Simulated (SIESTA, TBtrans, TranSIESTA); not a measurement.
# 3 atomic layers of Si(001) between NiSi2(001) leads (relaxed at zero bias, lead layers held): electron transport, part 4 of 4

A study of how the conductance of 3 atomic layers of Si(001) between NiSi2(001) leads (relaxed at zero bias, lead layers held) changes with the level of theory. The current runs along the third cell vector; the first and last atoms are layers of the leads.

SIESTA 5.4.2, TranSIESTA 5.4.2 and TBtrans 5.4.2; PBE, numerical atomic orbitals (DZP), PseudoDojo norm-conserving files converted to PSML; other levels are named step by step (the session's first sound run).

So far, conductance (G₀): step 5 (transmission at zero bias) 0.341; step 7 (case periodic cell) 0.340; step 9 (case basis SZP, periodic cell) 0.307.

## 10. The junction at zero bias, case functional LDA, periodic cell

This step: LDA, numerical atomic orbitals (DZP), PseudoDojo norm-conserving files converted to PSML; periodic run of the junction (SIESTA 5.4.2).

Changed here: functional LDA, periodic cell. The functional moves the levels of the channel against the Fermi level. The electrode was run again at this level first.

Input file DEV.fdf:

```
SystemLabel DEV
NumberOfAtoms 41
NumberOfSpecies 2
%block ChemicalSpeciesLabel
  1 28 Ni
  2 14 Si
%endblock ChemicalSpeciesLabel
LatticeConstant 1.0 Ang
%block LatticeVectors
  3.846661 0.000000 0.000000
  0.000000 3.846661 0.000000
  0.000000 0.000000 38.308500
%endblock LatticeVectors
AtomicCoordinatesFormat Ang
%block AtomicCoordinatesAndAtomicSpecies
  0.000000 0.000000 0.680000 1
  1.923330 0.000000 2.040000 2
  0.000000 1.923330 2.040000 2
  1.923330 1.923330 3.400000 1
  1.923330 0.000000 4.760000 2
  0.000000 1.923330 4.760000 2
  0.000000 0.000000 6.120000 1
  1.923330 0.000000 7.480000 2
  0.000000 1.923330 7.480000 2
  1.923330 1.923330 8.840000 1
  1.923330 0.000000 10.200000 2
  0.000000 1.923330 10.200000 2
  -0.000001 -0.000001 11.516706 1
  1.923330 -0.000000 12.838954 2
  -0.000000 1.923330 12.849889 2
  1.923330 1.923330 14.200818 1
  1.923330 -0.000000 15.443177 2
  -0.000000 1.923330 15.616329 2
  0.000000 -0.000000 17.093616 2
  1.923330 -0.000000 18.474690 2
  1.923331 1.923331 19.855141 2
  1.923330 0.000000 21.508990 2
  -0.000001 1.923328 21.334846 2
  -0.000003 -0.000003 22.759011 1
  1.923324 0.000036 24.125637 2
  0.000029 1.923325 24.115581 2
  1.923318 1.923315 25.457443 1
  1.923324 0.000035 26.787264 2
  0.000034 1.923325 26.787419 2
  0.000000 0.000000 28.108500 1
  1.923330 0.000000 29.468500 2
  0.000000 1.923330 29.468500 2
  1.923330 1.923330 30.828500 1
  1.923330 0.000000 32.188500 2
  0.000000 1.923330 32.188500 2
  0.000000 0.000000 33.548500 1
  1.923330 0.000000 34.908500 2
  0.000000 1.923330 34.908500 2
  1.923330 1.923330 36.268500 1
  1.923330 0.000000 37.628500 2
  0.000000 1.923330 37.628500 2
%endblock AtomicCoordinatesAndAtomicSpecies
XC.Functional LDA
XC.Authors PW92
PAO.BasisSize DZP
PAO.EnergyShift 0.01 Ry
PAO.SplitNorm 0.15
Mesh.Cutoff 300 Ry
ElectronicTemperature 300 K
Spin non-polarized
MaxSCFIterations 200
SCF.MustConverge true
SCF.DM.Tolerance 0.0001
SCF.H.Tolerance 0.001 eV
SCF.Mixer.Method Pulay
SCF.Mixer.Weight 0.05
SCF.Mixer.History 10
WriteMullikenPop 1
%block kgrid.MonkhorstPack
  8 0 0 0.0
  0 8 0 0.0
  0 0 2 0.0
%endblock kgrid.MonkhorstPack
%block TS.Elecs
  Left
  Right
%endblock TS.Elecs
%block TS.Elec.Left
  HS ELEC.TSHS
  DM-init bulk
  chemical-potential Left
  semi-inf-direction -A3
  electrode-position 1
  bulk true
  Eta 0.0001 eV
  Out-of-core true
  tbt.Out-of-core false
%endblock TS.Elec.Left
%block TS.Elec.Right
  HS ELEC.TSHS
  DM-init bulk
  chemical-potential Right
  semi-inf-direction +A3
  electrode-position end -1
  bulk true
  Eta 0.0001 eV
  Out-of-core true
  tbt.Out-of-core false
%endblock TS.Elec.Right
%block TS.ChemPots
  Left
  Right
%endblock TS.ChemPots
%block TS.ChemPot.Left
  mu V/2
  contour.eq
    begin
      C-Left
      T-Left
    end
%endblock TS.ChemPot.Left
%block TS.Contour.C-Left
  part circle
  from -130.0 eV + V/2 to -10 kT + V/2
  points 40
  method g-legendre
%endblock TS.Contour.C-Left
%block TS.Contour.T-Left
  part tail
  from prev to inf
  points 10
  method g-fermi
%endblock TS.Contour.T-Left
%block TS.ChemPot.Right
  mu -V/2
  contour.eq
    begin
      C-Right
      T-Right
    end
%endblock TS.ChemPot.Right
%block TS.Contour.C-Right
  part circle
  from -130.0 eV - V/2 to -10 kT - V/2
  points 40
  method g-legendre
%endblock TS.Contour.C-Right
%block TS.Contour.T-Right
  part tail
  from prev to inf
  points 10
  method g-fermi
%endblock TS.Contour.T-Right
TS.Elecs.Neglect.Principal true
TS.Contours.Eq.Pole 2.5 eV
%block TS.Contours.nEq
  neq
%endblock TS.Contours.nEq
%block TS.Contour.nEq.neq
  part line
  from -|V|/2 - 5 kT to |V|/2 + 5 kT
  delta 0.02 eV
  method mid-rule
%endblock TS.Contour.nEq.neq
Diag.ParallelOverK true
SaveElectrostaticPotential true
DM.UseSaveDM true
SolutionMethod diagon
TS.HS.Save true
```

Launch:

```
OMP_NUM_THREADS=1 mpirun -n 4 siesta DEV.fdf > lda.scf0.out
```

What it wrote:

```text
[...]
initatomlists: Number of atoms, orbitals, and projectors:     41   605   738
siesta: k-grid: Number of k-points = 77
Attempting to read DM from file... Failed...
InitMesh: MESH = 48 x 48 x 400 = 921600
[...]
iscf     Eharris(eV)        E_KS(eV)     FreeEng(eV)     dDmax    Ef(eV) dHmax(eV)
[...]
scf:   24   -58108.556768   -58108.556759   -58108.585806  0.000126 -3.998511  0.003474
   scf:   25   -58108.556761   -58108.556760   -58108.585807  0.000037 -3.998531  0.002368
   scf:   26   -58108.556761   -58108.556760   -58108.585808  0.000031 -3.998540  0.001722
   scf:   27   -58108.556760   -58108.556760   -58108.585808  0.000038 -3.998556  0.000923
[...]
SCF Convergence by DM+H criterion
max |DM_out - DM_in|         :     0.0000380585
max |H_out - H_in|      (eV) :     0.0009227604
SCF cycle converged after 27 iterations
siesta:         Total =  -58108.556760
siesta:         Fermi =      -3.998556
Job completed
```

Run time: 13 min. Hardware: 4 MPI ranks of Arm Neoverse V1, shared host; peak memory 1.8 GiB.

Counted from each run's Fermi level, the end layer's on-site energies lie 0.016 eV from those of the bulk electrode, a small step on average. The largest force on an atom between the electrode layers is 0.35 eV/Å.

## 11. T(E) at 0 V, case functional LDA, periodic cell

This step: LDA, numerical atomic orbitals (DZP), PseudoDojo norm-conserving files converted to PSML; Hamiltonian of the periodic cell between leads' self-energies (TBtrans 5.4.2).

Input file TBT.fdf:

```
TS.Voltage 0 eV
TBT.HS DEV.TSHS
%block TBT.k
  14 0 0 0.0
  0 14 0 0.0
  0 0 1 0.0
%endblock TBT.k
%block TBT.Contour.line
  from -0.62 eV to 0.62 eV
  delta 0.04 eV
  method mid-rule
%endblock TBT.Contour.line
TBT.T.Bulk true
TBT.DOS.Gf true
TBT.T.Eig 0
TBT.Elecs.Eta 0.0001 eV
%include DEV.fdf
```

Launch:

```
OMP_NUM_THREADS=1 mpirun -n 4 tbtrans TBT.fdf > lda.tbt0.out
```

What it wrote:

```text
[set-up: chosen lines alone; mixer, timer, moment and ruler lines and repeats of a warning are left out throughout]
                           *  WELCOME TO TBtrans  *
reinit: Reading from file TBT.fdf
reinit: System Label: DEV
tbt: Number of transport k-points = 100
tbt: Electronic temperature (reference)             =  300.0000 K
tbt: No applied bias
tbt:           >> Electrodes <<
tbt: >> Left
tbt:   Chemical shift                               =    0.000000 eV
tbt:   Electronic temperature                       =  300.000000 K
[...]
tbt:   Chemical shift                               =    0.000000 eV
tbt:   Electronic temperature                       =  300.000000 K
tbt:   Electrode self-energy imaginary Eta          =  0.1000E-03 eV
ts:              >> TBtrans contour <<
 Left principal cell is perfect!
 Right principal cell is perfect!
Region (17): [A]-device
  [ 13 -- 29 ]
  [ 1 -- 12 ]
  [ 13 -- 19 ]
  [ 30 -- 41 ]
Region (4): [TRI] device region
tbt: [memory] sum of electrode and sparse: 24.313 MB
tbt: Estimated file size of DEV.TBT.nc: 7.200 MB
[...]
Currents (ensure entire Fermi function window):
Left -> Right, V [V] / I [A]:  0.00000     V /  0.00000     A
Left -> Right, V [V] / P [W]:  0.00000     V /  0.00000     W
```

Wall time 7.3 min (4 MPI ranks); peak memory 0.29 GiB.

One spin. Table of transmission by energy, zero at the Fermi level:

```
energy (eV)  transmission
     -0.600         0.399
     -0.560         0.383
     -0.520         0.397
     -0.480         0.359
     -0.440         0.331
     -0.400         0.313
     -0.360         0.300
     -0.320         0.313
     -0.280         0.306
     -0.240         0.288
     -0.200         0.316
     -0.160         0.374
     -0.120         0.336
     -0.080         0.339
     -0.040         0.339
      0.000         0.347
      0.040         0.361
      0.080         0.387
      0.120         0.424
      0.160         0.471
      0.200         0.476
      0.240         0.458
      0.280         0.512
      0.320         0.532
      0.360         0.552
      0.400         0.552
      0.440         0.561
      0.480         0.548
      0.520         0.572
      0.560         0.559
      0.600         0.553
```

The conductance is 0.352 G0, 3.2 % over that of the case PBE, DZP. Per area that is a resistance of 0.00542 Ω µm², or 3.53 fΩ m² once the contact resistance of the lead's 1.008 channels (thermal mean) is taken off.

## 12. Self-consistent junction, 0 V (run 2)

This step: PBE, numerical atomic orbitals (DZP), PseudoDojo norm-conserving files converted to PSML; periodic run of the junction (SIESTA 5.4.2).

 The transverse mesh named in this case acts in the transmission step alone.

Edit DEV.fdf of step 10 so:

```diff
@@ -57,4 +57,4 @@
 %endblock AtomicCoordinatesAndAtomicSpecies
-XC.Functional LDA
-XC.Authors PW92
+XC.Functional GGA
+XC.Authors PBE
 PAO.BasisSize DZP
```

Launch:

```
OMP_NUM_THREADS=1 mpirun -n 4 siesta DEV.fdf > dense.scf0.out
```

What it wrote:

```text
[...]
initatomlists: Number of atoms, orbitals, and projectors:     41   605   738
siesta: k-grid: Number of k-points = 77
Attempting to read DM from file... Failed...
InitMesh: MESH = 48 x 48 x 400 = 921600
[...]
iscf     Eharris(eV)        E_KS(eV)     FreeEng(eV)     dDmax    Ef(eV) dHmax(eV)
[...]
scf:   22   -58120.264351   -58120.264344   -58120.292105  0.000043 -3.738036  0.003006
   scf:   23   -58120.264353   -58120.264348   -58120.292108  0.000048 -3.738008  0.002620
   scf:   24   -58120.264385   -58120.264367   -58120.292115  0.000056 -3.737923  0.002854
   scf:   25   -58120.264388   -58120.264378   -58120.292118  0.000056 -3.737881  0.000947
[...]
SCF Convergence by DM+H criterion
max |DM_out - DM_in|         :     0.0000556056
max |H_out - H_in|      (eV) :     0.0009467925
SCF cycle converged after 25 iterations
siesta:         Total =  -58120.264378
siesta:         Fermi =      -3.737881
Job completed
```

Elapsed: 11 min, on 4 MPI ranks; peak memory 1.8 GiB.

Counted from each run's Fermi level, the end layer's on-site energies lie 0.019 eV from those of the bulk electrode, a small step on average.

## 13. Transmission at zero bias

This step: PBE, numerical atomic orbitals (DZP), PseudoDojo norm-conserving files converted to PSML; Hamiltonian of the periodic cell between leads' self-energies (TBtrans 5.4.2).

Edit TBT.fdf of step 11 so:

```diff
@@ -3,4 +3,4 @@
 %block TBT.k
-  14 0 0 0.0
-  0 14 0 0.0
+  28 0 0 0.0
+  0 28 0 0.0
   0 0 1 0.0
```

Launch:

```
OMP_NUM_THREADS=1 mpirun -n 4 tbtrans TBT.fdf > dense.tbt0.out
```

What it wrote:

```text
[set-up: chosen lines alone; mixer, timer, moment and ruler lines and repeats of a warning are left out throughout]
                           *  WELCOME TO TBtrans  *
reinit: Reading from file TBT.fdf
reinit: System Label: DEV
tbt: Number of transport k-points = 394
tbt: Electronic temperature (reference)             =  300.0000 K
tbt: No applied bias
tbt:           >> Electrodes <<
tbt: >> Left
tbt:   Chemical shift                               =    0.000000 eV
tbt:   Electronic temperature                       =  300.000000 K
[...]
tbt:   Chemical shift                               =    0.000000 eV
tbt:   Electronic temperature                       =  300.000000 K
tbt:   Electrode self-energy imaginary Eta          =  0.1000E-03 eV
ts:              >> TBtrans contour <<
 Left principal cell is perfect!
 Right principal cell is perfect!
Region (17): [A]-device
  [ 13 -- 29 ]
  [ 1 -- 12 ]
  [ 13 -- 19 ]
  [ 30 -- 41 ]
Region (4): [TRI] device region
tbt: [memory] sum of electrode and sparse: 24.272 MB
tbt: Estimated file size of DEV.TBT.nc: 28.348 MB
[...]
Currents (ensure entire Fermi function window):
Left -> Right, V [V] / I [A]:  0.00000     V /  0.00000     A
Left -> Right, V [V] / P [W]:  0.00000     V /  0.00000     W
```

The job ended after 29 min (4 MPI ranks; peak memory 0.29 GiB).

One spin. Transmission against energy, zero at the Fermi level:

```
energy (eV)  transmission
     -0.600         0.364
     -0.560         0.365
     -0.480         0.334
     -0.440         0.309
     -0.360         0.314
     -0.320         0.307
     -0.240         0.283
     -0.200         0.313
     -0.160         0.344
     -0.080         0.326
     -0.040         0.327
      0.000         0.337
      0.040         0.372
      0.080         0.381
      0.160         0.411
      0.200         0.424
      0.240         0.445
      0.320         0.461
      0.360         0.491
      0.440         0.540
      0.480         0.542
      0.560         0.570
      0.600         0.587
```

The conductance is 0.346 G0, 1.4 % over that of the case PBE, DZP. Per area that is a resistance of 0.00552 Ω µm², or 3.68 fΩ m² once the contact resistance of the lead's 1.037 channels (thermal mean) is taken off.

## 14. The ladder of levels

This step: transmission of one junction over levels of basis, functional and code, with cost (SIESTA post-processed).

The levels are set side by side. They share one geometry, unless a row names other leads, so they differ by the settings that each row names.

Times from shared hosts. Ladder, by row:

```
                                 level  program  T at E_F, sum over listed spins  conductance (G0)  r.m.s. of T(E) from the first row  core-minutes, all zero-bias steps
                              PBE, DZP  TBtrans                           0.3353            0.3414                                  0                                131
                         periodic cell  TBtrans                           0.3329            0.3398                            0.01909                               80.2
              basis SZP, periodic cell  TBtrans                           0.3037            0.3068                            0.04227                              29.11
         functional LDA, periodic cell  TBtrans                           0.3467            0.3523                              0.028                               84.9
periodic cell, transverse k mesh 28×28  TBtrans                           0.3366            0.3461                            0.02487                                162
```

1e-10 stands for smaller values and for energies where a level's lead has no channel. Table of transmission by energy, zero at the Fermi level:

```
energy (eV)  PBE, DZP  periodic cell  basis SZP, periodic cell  functional LDA, periodic cell  periodic cell, transverse k mesh …
     -0.600     0.409          0.396                     0.376                          0.399                               0.364
     -0.560     0.388          0.386                     0.367                          0.383                               0.365
     -0.520     0.405          0.396                     0.361                          0.397                               0.358
     -0.440     0.353          0.326                     0.296                          0.331                               0.309
     -0.400     0.336          0.288                     0.280                          0.313                               0.306
     -0.360     0.308          0.296                     0.235                          0.300                               0.314
     -0.320     0.296          0.287                     0.243                          0.313                               0.307
     -0.280     0.295          0.285                     0.225                          0.306                               0.294
     -0.200     0.273          0.294                     0.302                          0.316                               0.313
     -0.160     0.305          0.357                     0.311                          0.374                               0.344
     -0.120     0.332          0.338                     0.314                          0.336                               0.331
     -0.080     0.339          0.333                     0.289                          0.339                               0.326
     -0.040     0.331          0.325                     0.303                          0.339                               0.327
      0.000     0.335          0.333                     0.304                          0.347                               0.337
      0.040     0.354          0.357                     0.309                          0.361                               0.372
      0.080     0.355          0.354                     0.326                          0.387                               0.381
      0.120     0.386          0.399                     0.356                          0.424                               0.392
      0.160     0.413          0.433                     0.396                          0.471                               0.411
      0.200     0.462          0.466                     0.439                          0.476                               0.424
      0.280     0.468          0.481                     0.451                          0.512                               0.450
      0.320     0.490          0.500                     0.464                          0.532                               0.461
      0.360     0.502          0.538                     0.468                          0.552                               0.491
      0.400     0.523          0.538                     0.492                          0.552                               0.504
      0.440     0.540          0.548                     0.485                          0.561                               0.540
      0.520     0.538          0.558                     0.474                          0.572                               0.560
      0.560     0.543          0.547                     0.510                          0.559                               0.570
      0.600     0.551          0.561                     0.514                          0.553                               0.587
```

## 15. Outcome

```
conductance, PBE, DZP                                                                : 0.341 G₀
conductance, periodic cell                                                           : 0.340 G₀
conductance, basis SZP, periodic cell                                                : 0.307 G₀
conductance, functional LDA, periodic cell                                           : 0.352 G₀
conductance, periodic cell, transverse k mesh 28×28                                  : 0.346 G₀
largest force component left on a free atom in the relaxation shown, at its settings : 0.0520 eV/Å
```

What this shows: The conductance is 0.341 G0 by PBE, DZP and spans 0.307 (basis SZP, periodic cell) to 0.352 G0 (functional LDA, periodic cell) over the 5 levels of the ladder counted here; side tests aren't counted. So the choice hardly matters here. In the case PBE, DZP the junction passes 34 % of what the lead's channels allow. Among rungs that give a conductance the cost spans 29 to 162 core-minutes on shared hosts, where costs within about 30 % count as alike and the number of cycles enters too; among the ladder's rungs the cheapest within 10 % of the conductance by PBE, DZP is periodic cell or functional LDA, periodic cell, a match at the Fermi level that need not hold over the whole curve. T(E) is not on one transverse mesh throughout (14×14 and 28×28), so differences between cases hold the meshes' errors too. TranSIESTA warns that the electrodes have fewer than the 20 k-points along the current that it recommends. The first level has open boundaries; rungs on a periodic cell are best compared with each other, since against an open run the change of boundary enters too. The film is strained to the lead's lattice, with one termination and registry. Of the session's 17 records, 4 are not shown: repeated electrode runs and relaxations, cycles of the same form as earlier ones, some side tests of settings, or summaries that rest on unsound runs.

[Logs are printed without paths, hosts, clocks, repeated set-up lines and the standing remarks that a program may print on its own settings, such as how far it seeks lower states.]

[Hosts, paths, dates, database ids (printed as entryN), source tags and the programs' standing remarks are cut or masked in the printed files.]

[The hand estimate by Mott's formula is printed only where it lies within 25 % of the full integral.]
